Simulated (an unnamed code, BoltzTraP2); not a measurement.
## Carriers in Cs3SeI (invented, antiperovskite type)

How do electrons and holes move in Cs3SeI (invented, antiperovskite type)? Find the band edges, their curvature and the transport coefficients against doping.

Main program and level: unnamed code; DFT LDA, scalar-relativistic, plane waves, PAW.

### 1. The starting structure

Symmetry: Pm-3m, No. 221, cubic system. Conventional cell: a = 7.300 Å, b = 7.300 Å, c = 7.300 Å, α = 90.00°, β = 90.00°, γ = 90.00°. Se has 6 Cs at 3.65 Å nearest. Nearest to Cs lie 2 Se at 3.65 Å. Farther neighbours and most contacts between anions are not listed.

### 2. A first look on a coarse mesh

A cheap first run: it tells metal from semiconductor and sets the mesh and the occupations of what follows.

input.yaml reads:

```yaml
crystal:
  lattice:
    - [7.3, 0.0, 0.0]
    - [0.0, 7.3, 0.0]
    - [0.0, 0.0, 7.3]
  atoms:
    - { symbol: I, position: [0.0, 0.0, 0.0] }
    - { symbol: Se, position: [0.5, 0.5, 0.5] }
    - { symbol: Cs, position: [0.5, 0.5, 0.0] }
    - { symbol: Cs, position: [0.5, 0.0, 0.5] }
    - { symbol: Cs, position: [0.0, 0.5, 0.5] }
kpoints:
  mp_grid: { grid: [4, 4, 4] }
hamiltonian:
  xc: lda
scf:
  occupations: { method: gaussian, width: 0.1 }
output:
  forces: true
  stress: true
  eigenvalues: true
```

Started as:

```sh
$ dft run input.yaml --threads 4 --pin off --max-ram 9216MiB --backend cpu --events-out ev --progress --plain --runs-dir out
```

Numbers of over 12 decimals in the logs are rounded to 6 here.

The log of the run:

```text
Engine: dft, x86_64-unknown-linux-gnu
Pseudopotentials: kind: paw
Pseudopotential: I, paw, valence charge 17, recommended cutoff 420 eV (normal), I.paw
Pseudopotential: Se, paw, valence charge 16, recommended cutoff 420 eV (normal), Se.paw
Pseudopotential: Cs, paw, valence charge 9, recommended cutoff 420 eV (normal), Cs.paw
Functional definition: SPW92
  exchange = slater_x
  correlation = pw_c
Crystal: 5 atoms, lattice volume = 389.017 Å³
Basis set: ecut = 420 eV, 7521 PW (Γ)
Bands: 36, of which v1, the nominal top of the filled ones, is band 30 counted from 1 (29 counted from 0)
Symmetry: 48 space group operations
Space group: Pm-3m (ITA 221), of the structure as read, at distance tolerance 7.3e-5 Å
k-points: 10 of 64
Non-local potential: I, projectors of the file, l = 0: 2, l = 1: 2, l = 2: 2, l = 3: 2
Non-local potential: Se, projectors of the file, l = 0: 2, l = 1: 2, l = 2: 3, l = 3: 1
Non-local potential: Cs, projectors of the file, l = 0: 3, l = 1: 2, l = 2: 2, l = 3: 2
PAW form: soft (Blöchl's): semilocal exchange-correlation on the pseudo side does not see the compensation charge
PAW frozen core: I, regenerated for the run's functional, and the local potential with it (the file was generated under x = pbe(κ = 0.804, μ = 0.219515), c = pbe(β = 0.066725))
PAW frozen core: Se, regenerated for the run's functional, and the local potential with it (the file was generated under x = pbe(κ = 0.804, μ = 0.219515), c = pbe(β = 0.066725))
PAW frozen core: Cs, regenerated for the run's functional, and the local potential with it (the file was generated under x = pbe(κ = 0.804, μ = 0.219515), c = pbe(β = 0.066725))
PAW one-centre angular grid: I, 590 points (default); XC on 64 Gauss nodes
PAW one-centre angular grid: Se, 590 points (default); XC on 64 Gauss nodes
PAW one-centre angular grid: Cs, 194 points (default); XC on 64 Gauss nodes
Initial density: superposition of atomic densities (neutral atoms: chi_scale 0, normalization atom), corrected by the library's trained network
Initial wavefunctions: pseudopotential atomic-orbital guess
Functional: x = slater, c = lda
SCF iter   1: F=—  HF=-29258.652339 eV  |F-HF|=—  |Δ(HF+E_count)|=         —  Δρ=3.46e-3  dr2=7.18e-2  ethr=1.77e-3  ⟨swp⟩=9.2  Hψ=1626  notcnv=0
preconditioner: auto → Resta (q_TF=auto, 1.998 Å⁻¹)  ε∞=2.4  [insulator: Δε(μ)=1.211 eV  Ē_g=9.427 eV  σ=0.100 eV  W_gap=1.00  n_scr=56 (ndim 8)  ℏωp=11.0 eV  f_vac=0.323  D(μ)=0.00/eV (n_scr^D=0)  ε∞_Penn≈2.4]
SCF iter   2: F=—  HF=-29258.635653 eV  |F-HF|=—  |Δ(HF+E_count)|=   1.67e-2  Δρ=1.66e-3  dr2=1.55e-2  ethr=1.20e-4  ⟨swp⟩=2.5  Hψ=648  notcnv=0  defer=11
SCF iter   3: F=—  HF=-29258.632427 eV  |F-HF|=—  |Δ(HF+E_count)|=   3.23e-3  Δρ=7.57e-4  dr2=4.30e-3  ethr=2.58e-5  ⟨swp⟩=2.0  Hψ=641  notcnv=0  defer=4
automatic band count: iteration 3 solves 35 bands in place of 36: the levels show a gap, and the empty bands left out lie too high to hold charge; the band table lists the bands solved (type scf.n_extra_bands for more)
SCF iter   4: F=—  HF=-29258.631942 eV  |F-HF|=—  |Δ(HF+E_count)|=   4.85e-4  Δρ=1.62e-4  dr2=3.06e-4  ethr=7.17e-6  ⟨swp⟩=2.1  Hψ=512  notcnv=0  defer=4
SCF iter   5: F=—  HF=-29258.631954 eV  |F-HF|=—  |Δ(HF+E_count)|=   1.14e-5  Δρ=5.72e-5  dr2=1.81e-5  ethr=5.10e-7  ⟨swp⟩=2.0  Hψ=641  notcnv=0  defer=4
SCF iter   6: F=—  HF=-29258.631766 eV  |F-HF|=—  |Δ(HF+E_count)|=   1.88e-4  Δρ=1.59e-5  dr2=1.77e-6  ethr=3.02e-8  ⟨swp⟩=2.0  Hψ=645  notcnv=0  defer=6
SCF iter   7: F=—  HF=-29258.631767 eV  |F-HF|=—  |Δ(HF+E_count)|=   1.48e-6  Δρ=4.79e-6  dr2=1.27e-7  ethr=2.94e-9  ⟨swp⟩=2.0  Hψ=642  notcnv=0  defer=7
SCF iter   8: F=-29258.631767 eV  HF=-29258.631767 eV  |F-HF|=1.17e-8  |Δ(HF+E_count)|=   3.06e-8  Δρ=1.17e-6  dr2=1.19e-8  ethr=1.67e-10  ⟨swp⟩=13.0  Hψ=1707  notcnv=0
SCF 1 converged in 8 iterations: F = -29258.631767 eV  dr2 = 1.19e-8
  greatest PAW one-centre occupation: 1.000 electrons in one spin orbital (limit 2), on the Se atom at site 1 (counted from 0), in its partial waves of l = 2
SCF converged after 8 iterations
Free energy (F): -29258.631767 eV
Harris-Foulkes:  -29258.631767 eV  (|F-HF|=1.17e-8)
Internal energy: -29258.631767 eV  (E = F + TS)
E sigma→0 (E₀):  -29258.631767 eV
Fermi energy:    2.011163 eV
--- Per-component energies (eV) ---
  E_band       = -1150.916957
  E_kinetic    = 732.985010
  E_local      = -7476.646347  (includes V_loc(G=0)·N_el)
  E_nonlocal   = -577.341804
  E_hartree    = 3525.410759
  E_xc         = -747.052034
  E_vxc        = -604.111488  (∫ρ·V_xc dr)
  E_paw        = -21196.036788  (= ΣΔE_a)
  E_vpaw       = -276.617534  (= ΣTr[D̂ρ^β])
  E_aug_tail   = -0.000561  (compensation charges beyond the density's cutoff)
  E_ewald      = -3523.760248
  E_core_change = 3.810246  (= ΣΔE_core)
  E_smearing   = -0.000000  (= −TS)
  E_closure    = -0.000000  (closes the sum)
  Σ components = -29258.631767   (vs F -29258.631767, Δ=0.00e0)
--- Forces (eV/Å), atoms counted from 1 ---
  atom   1  I     -0.00000000    -0.00000000    -0.00000000
  atom   2  Se     0.00000000     0.00000000     0.00000000
  atom   3  Cs    -0.00000000     0.00000000     0.00000000
  atom   4  Cs    -0.00000000    -0.00000000     0.00000000
  atom   5  Cs     0.00000000    -0.00000000    -0.00000000
  max |Σ_I F_I| component: 2.81e-29 eV/Å
--- Stress (GPa, compression-positive) ---
       -1.563245      -0.000000       0.000000
       -0.000000      -1.563245       0.000000
        0.000000       0.000000      -1.563245
  P = ⅓ Tr σ = -1.5632 GPa (-15.632 kbar)
--- Band table (eV; the first three rows and the last of 10) ---
  k-point 0: bands = [... 26 lower, -0.0757, 1.5192, 1.5192, 1.5192, 2.4908, 3.9891, 3.9891, 4.5179, ... 1 higher]
  k-point 1: bands = [... 26 lower, -0.0824, 1.1677, 1.4861, 1.4861, 2.8693, 4.0707, 4.2413, 4.6256, ... 1 higher]
  k-point 2: bands = [... 26 lower, -0.0891, 0.8861, 1.4549, 1.4549, 3.5729, 3.6946, 4.6823, 4.7858, ... 1 higher]
  k-point 9: bands = [... 26 lower, -0.1151, 0.7774, 0.7774, 0.7774, 4.2722, 4.4386, 4.4386, 4.4386, ... 1 higher]
```

The job ended after 2.9 s (4 threads of Intel Xeon Platinum 8259CL at 2.50GHz (Skylake/Cascade Lake), shared host; peak memory 0.83 GiB; 10 s of CPU time).

Reading the cycles: dr2 is the Hartree energy of the density residual (eV), the measure of convergence; HF is the Harris–Foulkes estimate of the energy, which meets the free energy F at convergence.

Numbers from this step:

| Item | Value |
| --- | --- |
| free energy | -29258.6318 eV |
| pressure | -1.563 GPa |
| energy per atom | -5851.7264 eV |
| volume per atom | 77.80 Å³ |
| VBM k | 0, 0, 0 |
| CBM k | 0, 0, 0 |
| gap on the ground-state mesh | 0.9716 eV |
| direct gap on the ground-state mesh | 0.9716 eV |

The cell starts stretched (-1.6 GPa), and the mesh shows a gap of 0.97 eV.

### 3. Relaxing the structure

Band edges move by tens of meV for each per cent of volume, so cell and ions are relaxed before anything is read from the bands.

Changes to input.yaml since step 2:

```diff
@@ -16,3 +16,3 @@
 scf:
-  occupations: { method: gaussian, width: 0.1 }
+  occupations: { method: gaussian, width: 0.02 }
 output:
@@ -21 +21,6 @@
   eigenvalues: true
+relax:
+  adjacent_minimum: "off"
+  f_tol: 0.005
+  max_steps: 80
+  cell: { stress_tol: 0.05 }
```

The log of the run:

```text
[...]
Crystal: 5 atoms, lattice volume = 389.017 Å³
Basis set: ecut = 420 eV, 7521 PW (Γ)
Bands: 36, of which v1, the nominal top of the filled ones, is band 30 counted from 1 (29 counted from 0)
Symmetry: 48 space group operations
[...]
k-points: 10 of 64
[...]
SCF iter   1: F=—  HF=-29258.652584 eV  |F-HF|=—  |Δ(HF+E_count)|=         —  Δρ=3.46e-3  dr2=7.18e-2  ethr=1.77e-3  ⟨swp⟩=10.0  Hψ=1741  notcnv=0
[...]
SCF iter   8: F=-29258.631767 eV  HF=-29258.631767 eV  |F-HF|=1.05e-8  |Δ(HF+E_count)|=   1.57e-8  Δρ=1.11e-6  dr2=1.05e-8  ethr=1.67e-10  ⟨swp⟩=13.7  Hψ=1759  notcnv=0
SCF 1 converged in 8 iterations: F = -29258.631767 eV  dr2 = 1.05e-8
[...]
relax step   1: F+E_penalty+E_count = -29258.63176732 eV  Δ(F+E_penalty+E_count) = +0.000e0 eV  max|allowed force component| = 7.242e-29 eV/Å  Δτ_max = 0.0000 Å  P = -1.563 GPa  Ω = 389.017 Å³  (8 SCF iters, dr2 threshold 1.00e-7 eV, accepted)
Crystal: 5 atoms, lattice volume = 369.176 Å³
Basis set: ecut = 420 eV, 7123 PW (Γ)
[...]
iter 1 solved again at ethr=5.70e-5 eV; its pass at ethr=3.10e-3 eV (dr2=3.42e-2 eV) is discarded
[...]
SCF iter   7: F=-29258.819529 eV  HF=-29258.819529 eV  |F-HF|=7.62e-8  |Δ(HF+E_count)|=   1.54e-6  Δρ=2.76e-6  dr2=5.44e-8  ethr=8.33e-10  ⟨swp⟩=9.0  Hψ=1511  notcnv=0
SCF 2 converged in 7 iterations: F = -29258.819529 eV  dr2 = 5.44e-8
relax step   2: F+E_penalty+E_count = -29258.81952880 eV  Δ(F+E_penalty+E_count) = -1.878e-1 eV  max|allowed force component| = 3.686e-30 eV/Å  Δτ_max = 0.0000 Å  P = -1.450 GPa  Ω = 369.176 Å³  energy of the carried Pulay correction = +6.224e-4 eV  (7 SCF iters, dr2 threshold 5.00e-7 eV, accepted)
Crystal: 5 atoms, lattice volume = 316.914 Å³
Basis set: ecut = 420 eV, 6187 PW (Γ)
[...]
SCF iter   7: F=-29259.200897 eV  HF=-29259.200897 eV  |F-HF|=2.02e-7  |Δ(HF+E_count)|=   2.43e-6  Δρ=1.09e-5  dr2=4.76e-7  ethr=8.33e-10  ⟨swp⟩=11.1  Hψ=1958  notcnv=0
SCF 3 converged in 7 iterations: F = -29259.200897 eV  dr2 = 4.76e-7
relax step   3: F+E_penalty+E_count = -29259.20089734 eV  Δ(F+E_penalty+E_count) = -3.814e-1 eV  max|allowed force component| = 8.743e-30 eV/Å  Δτ_max = 0.0000 Å  P = -0.754 GPa  Ω = 316.914 Å³  energy of the carried Pulay correction = +2.430e-3 eV  (7 SCF iters, dr2 threshold 5.00e-7 eV, accepted)
[...]
relax step   4: F+E_penalty+E_count = -29259.24097057 eV  Δ(F+E_penalty+E_count) = -4.007e-2 eV  max|allowed force component| = 7.754e-30 eV/Å  Δτ_max = 0.0000 Å  P = +0.649 GPa  Ω = 274.979 Å³  energy of the carried Pulay correction = +4.087e-3 eV  (7 SCF iters, dr2 threshold 5.00e-7 eV, accepted)
[...]
relax step   5: F+E_penalty+E_count = -29259.26963218 eV  Δ(F+E_penalty+E_count) = -2.866e-2 eV  max|allowed force component| = 6.022e-30 eV/Å  Δτ_max = 0.0000 Å  P = +0.058 GPa  Ω = 288.749 Å³  energy of the carried Pulay correction = +3.520e-3 eV  (7 SCF iters, dr2 threshold 5.00e-7 eV, accepted)
[...]
relax step   6: F+E_penalty+E_count = -29259.26985478 eV  Δ(F+E_penalty+E_count) = -2.226e-4 eV  max|allowed force component| = 3.560e-30 eV/Å  Δτ_max = 0.0000 Å  P = +0.004 GPa  Ω = 290.215 Å³  energy of the carried Pulay correction = +3.461e-3 eV  (7 SCF iters, dr2 threshold 8.38e-9 eV, accepted)
[...]
SCF iter   1: F=—  HF=-29259.267312 eV  |F-HF|=—  |Δ(HF+E_count)|=         —  Δρ=1.03e-4  dr2=3.72e-6  ethr=3.22e-6  ⟨swp⟩=3.2  Hψ=2555  notcnv=0
eigensolver tolerance schedule: the retry pair's looser diagonalisation over-reported the residual by 517.67 of it (diagonalisation noise at 1.16 of the residual, at the tolerance the schedule requests for it); recorded, not acted on — ethr = c·dr2/N_el stays at c = 1.0e-1
[...]
SCF iter   2: F=—  HF=-29259.267285 eV  |F-HF|=—  |Δ(HF+E_count)|=   2.74e-5  Δρ=5.21e-5  dr2=1.18e-6  ethr=6.20e-9  ⟨swp⟩=2.2  Hψ=662  notcnv=0
[...]
SCF iter   6: F=-29259.267285 eV  HF=-29259.267285 eV  |F-HF|=3.64e-12  |Δ(HF+E_count)|=  4.37e-11  Δρ=4.33e-8  dr2=5.98e-12  ethr=1.00e-12  ⟨swp⟩=5.5  Hψ=1313  notcnv=0
SCF 7 converged in 6 iterations: F = -29259.267285 eV  dr2 = 5.98e-12
relax step   7: F+E_penalty+E_count = -29259.26728545 eV  Δ(F+E_penalty+E_count) = +2.569e-3 eV  max|allowed force component| = 3.918e-30 eV/Å  Δτ_max = 0.0000 Å  P = -0.001 GPa  Ω = 290.215 Å³  stress off target by 6.23e-4 GPa  SCF on the basis re-selected at this cell (its energy is not comparable with the rows above)  (6 SCF iters)
basis re-selected at this cell: Δ(F+E_penalty+E_count) = +2.569e-3 eV, ΔP = -0.004 GPa vs the last step (what re-selecting the basis moved, of the pressure what is left beyond the Pulay correction that the steps carried, after the strain that the cell walked since its last selection, with what the two solves' SCF thresholds leave and, on support functions, any second-order correction that the steps lacked; it is no measure of the basis error at this ecutwfc). The dense FFT grid was sized anew with the basis: this SCF ran on 45×45×45 points, the steps before it on 50×50×50, so part of this shift can come from that change (see relax.cell in the input reference). [rest of the remark cut]
SCF converged after 6 iterations
Free energy (F): -29259.267285 eV
[...]
Internal energy: -29259.267285 eV  (E = F + TS)
E sigma→0 (E₀):  -29259.267285 eV
Fermi energy:    3.907401 eV
[...]
--- Stress (GPa, compression-positive) ---
       -0.000623       0.000000      -0.000000
        0.000000      -0.000623       0.000000
       -0.000000       0.000000      -0.000623
  P = ⅓ Tr σ = -0.0006 GPa (-0.006 kbar)
--- Band table (eV; the first three rows and the last of 10) ---
  k-point 0: bands = [... 26 lower, 1.2347, 3.5257, 3.5257, 3.5257, 4.2885, 5.5726, 5.5726, 6.0845, ... 2 higher]
  k-point 1: bands = [... 26 lower, 1.2117, 2.8874, 3.4591, 3.4591, 4.7820, 5.8290, 5.8986, 6.2255, ... 2 higher]
  k-point 2: bands = [... 26 lower, 1.1892, 2.3708, 3.4005, 3.4005, 5.4930, 5.9231, 6.4251, 6.4428, ... 2 higher]
  k-point 9: bands = [... 26 lower, 1.1790, 2.1288, 2.1288, 2.1288, 6.0261, 6.3639, 6.3639, 6.3639, ... 2 higher]
--- Relaxed structure (6 steps of the walk, 6 accepted, 1 SCFs on fresh bases) ---
  F+E_penalty+E_count = -29259.26728545 eV   max|allowed force component| = 3.918e-30 eV/Å   (the final SCF, on the basis selected at the relaxed cell)
  cell:  # Å, volume = 290.2153 Å³
    - [6.620744, 0, 0]
    - [0, 6.620744, 0]
    - [0, 0, 6.620744]
  atoms:
    - { symbol: I, position: [0, 0, 0] }
    - { symbol: Se, position: [0.5, 0.5, 0.5] }
    - { symbol: Cs, position: [0.5, 0.5, 0] }
    - { symbol: Cs, position: [0.5, 0, 0.5] }
    - { symbol: Cs, position: [0, 0.5, 0.5] }
```

The job ended after 20 s (4 threads; peak memory 0.88 GiB; 73 s of CPU time).

The steps of the relaxation:

```tsv
step	energy less that of the first step (eV)	largest force component (eV/Å)	pressure (GPa)	volume (Å³)
1	0.0000	0.0000	-1.56	389.02
2	-0.1878	0.0000	-1.45	369.18
3	-0.5691	0.0000	-0.75	316.91
4	-0.6092	0.0000	0.65	274.98
5	-0.6379	0.0000	0.06	288.75
6	-0.6381	0.0000	0.00	290.22
7*	-0.6355	0.0000	0.00	290.22
```

Relaxation steps marked * repeat the geometry before them on a plane-wave basis chosen anew for their cell, so energy and pressure can jump there.

The run keeps the 48 symmetry operations that it works with, so distortions that break them were not tested.

```tsv
conventional cell, symmetrised	before	after	change
a (Å)	7.300	6.621	-9.3 %
b (Å)	7.300	6.621	-9.3 %
c (Å)	7.300	6.621	-9.3 %
volume (Å³/atom)	77.80	58.04	-25.4 %
```

Final coordinates:

```
I Se Cs
1.0
     6.62074    0.00000    0.00000
     0.00000    6.62074    0.00000
     0.00000    0.00000    6.62074
I Se Cs
1 1 3
Direct
  0.00000 0.00000 0.00000
  0.50000 0.50000 0.50000
  0.50000 0.50000 0.00000
  0.50000 0.00000 0.50000
  0.00000 0.50000 0.50000
```

This step gave:

| Quantity | Value |
| --- | --- |
| free energy | -29259.2673 eV |
| pressure | -6.23e-4 GPa |
| energy per atom | -5851.8535 eV |
| volume per atom | 58.04 Å³ |
| gap on the ground-state mesh | 0.7628 eV |
| direct gap on the ground-state mesh | 0.7628 eV |

The relaxation ends with a pressure of 0.00 GPa.

### 4. Relaxation

This relaxation starts from the cell in which the run before ended, with a plane-wave basis chosen for that cell.

Changes to input.yaml since step 3:

```diff
@@ -2,5 +2,5 @@
   lattice:
-    - [7.3, 0.0, 0.0]
-    - [0.0, 7.3, 0.0]
-    - [0.0, 0.0, 7.3]
+    - [6.6207438473, 0.0, 0.0]
+    - [0.0, 6.6207438473, 0.0]
+    - [0.0, 0.0, 6.6207438473]
   atoms:
```

The log of the run:

```text
[...]
Crystal: 5 atoms, lattice volume = 290.215 Å³
Basis set: ecut = 420 eV, 5695 PW (Γ)
Bands: 36, of which v1, the nominal top of the filled ones, is band 30 counted from 1 (29 counted from 0)
Symmetry: 48 space group operations
[...]
k-points: 10 of 64
[...]
--- Relaxed structure (1 steps of the walk, 1 accepted, 1 SCFs on fresh bases) ---
[...]
cell:  # Å, volume = 290.2153 Å³
    - [6.6207438473, 0.0, 0.0]
    - [0.0, 6.6207438473, 0.0]
    - [0.0, 0.0, 6.6207438473]
  atoms:
    - { symbol: I, position: [0.0, 0.0, 0.0] }
    - { symbol: Se, position: [0.5, 0.5, 0.5] }
    - { symbol: Cs, position: [0.5, 0.5, 0.0] }
    - { symbol: Cs, position: [0.5, 0.0, 0.5] }
    - { symbol: Cs, position: [0.0, 0.5, 0.5] }
[key lines of the parts left out:]
SCF converged after 7 iterations
Free energy (F): -29259.267285 eV
Fermi energy:    3.907400 eV
P = ⅓ Tr σ = -0.0006 GPa (-0.006 kbar)
```

Elapsed: 4.3 s, on 4 threads; peak memory 0.74 GiB; 15 s of CPU time.

Little changed from the start: no atom moved by 0.005 Å and no cell edge by 0.1 %.

Numbers from this step:

- pressure: -6.24e-4 GPa

### 5. Tight relaxation

The runs that follow take small differences, which need a base closer to rest than an ordinary relaxation gives.

Changes to input.yaml since step 4:

```diff
@@ -16,3 +16,3 @@
 scf:
-  occupations: { method: gaussian, width: 0.02 }
+  occupations: { method: fixed }
 output:
@@ -23,4 +23,4 @@
   adjacent_minimum: "off"
-  f_tol: 0.005
-  max_steps: 80
-  cell: { stress_tol: 0.05 }
+  f_tol: 0.001
+  max_steps: 60
+  cell: { stress_tol: 0.01 }
```

The log of the run:

```text
[...]
Crystal: 5 atoms, lattice volume = 290.215 Å³
Basis set: ecut = 420 eV, 5695 PW (Γ)
Bands: 36, of which v1, the nominal top of the filled ones, is band 30 counted from 1 (29 counted from 0)
Symmetry: 48 space group operations
[...]
k-points: 10 of 64
[...]
--- Relaxed structure (1 steps of the walk, 1 accepted, 1 SCFs on fresh bases) ---
[...]
cell:  # Å, volume = 290.2153 Å³
    - [6.6207438473, 0.0, 0.0]
    - [0.0, 6.6207438473, 0.0]
    - [0.0, 0.0, 6.6207438473]
  atoms:
    - { symbol: I, position: [0.0, 0.0, 0.0] }
    - { symbol: Se, position: [0.5, 0.5, 0.5] }
    - { symbol: Cs, position: [0.5, 0.5, 0.0] }
    - { symbol: Cs, position: [0.5, 0.0, 0.5] }
    - { symbol: Cs, position: [0.0, 0.5, 0.5] }
[key lines of the parts left out:]
SCF converged after 8 iterations
Free energy (F): -29259.267285 eV
Fermi energy:    3.525722 eV
P = ⅓ Tr σ = -0.0006 GPa (-0.006 kbar)
```

The job ended after 4.5 s (4 threads; peak memory 0.73 GiB; 16 s of CPU time).

Little changed from the start: no atom moved by 0.005 Å and no cell edge by 0.1 %.

(Continued in part 2 of 3.)

[Launcher and loader lines and one remark on files are left out of these logs.]

[Logs are printed without paths, hosts, clocks, repeated set-up lines and the standing remarks that a program may print on its own settings, such as how far it seeks lower states.]

[Hosts, paths, dates, database ids (printed as entryN), source tags and the programs' standing remarks are cut or masked in the printed files.]
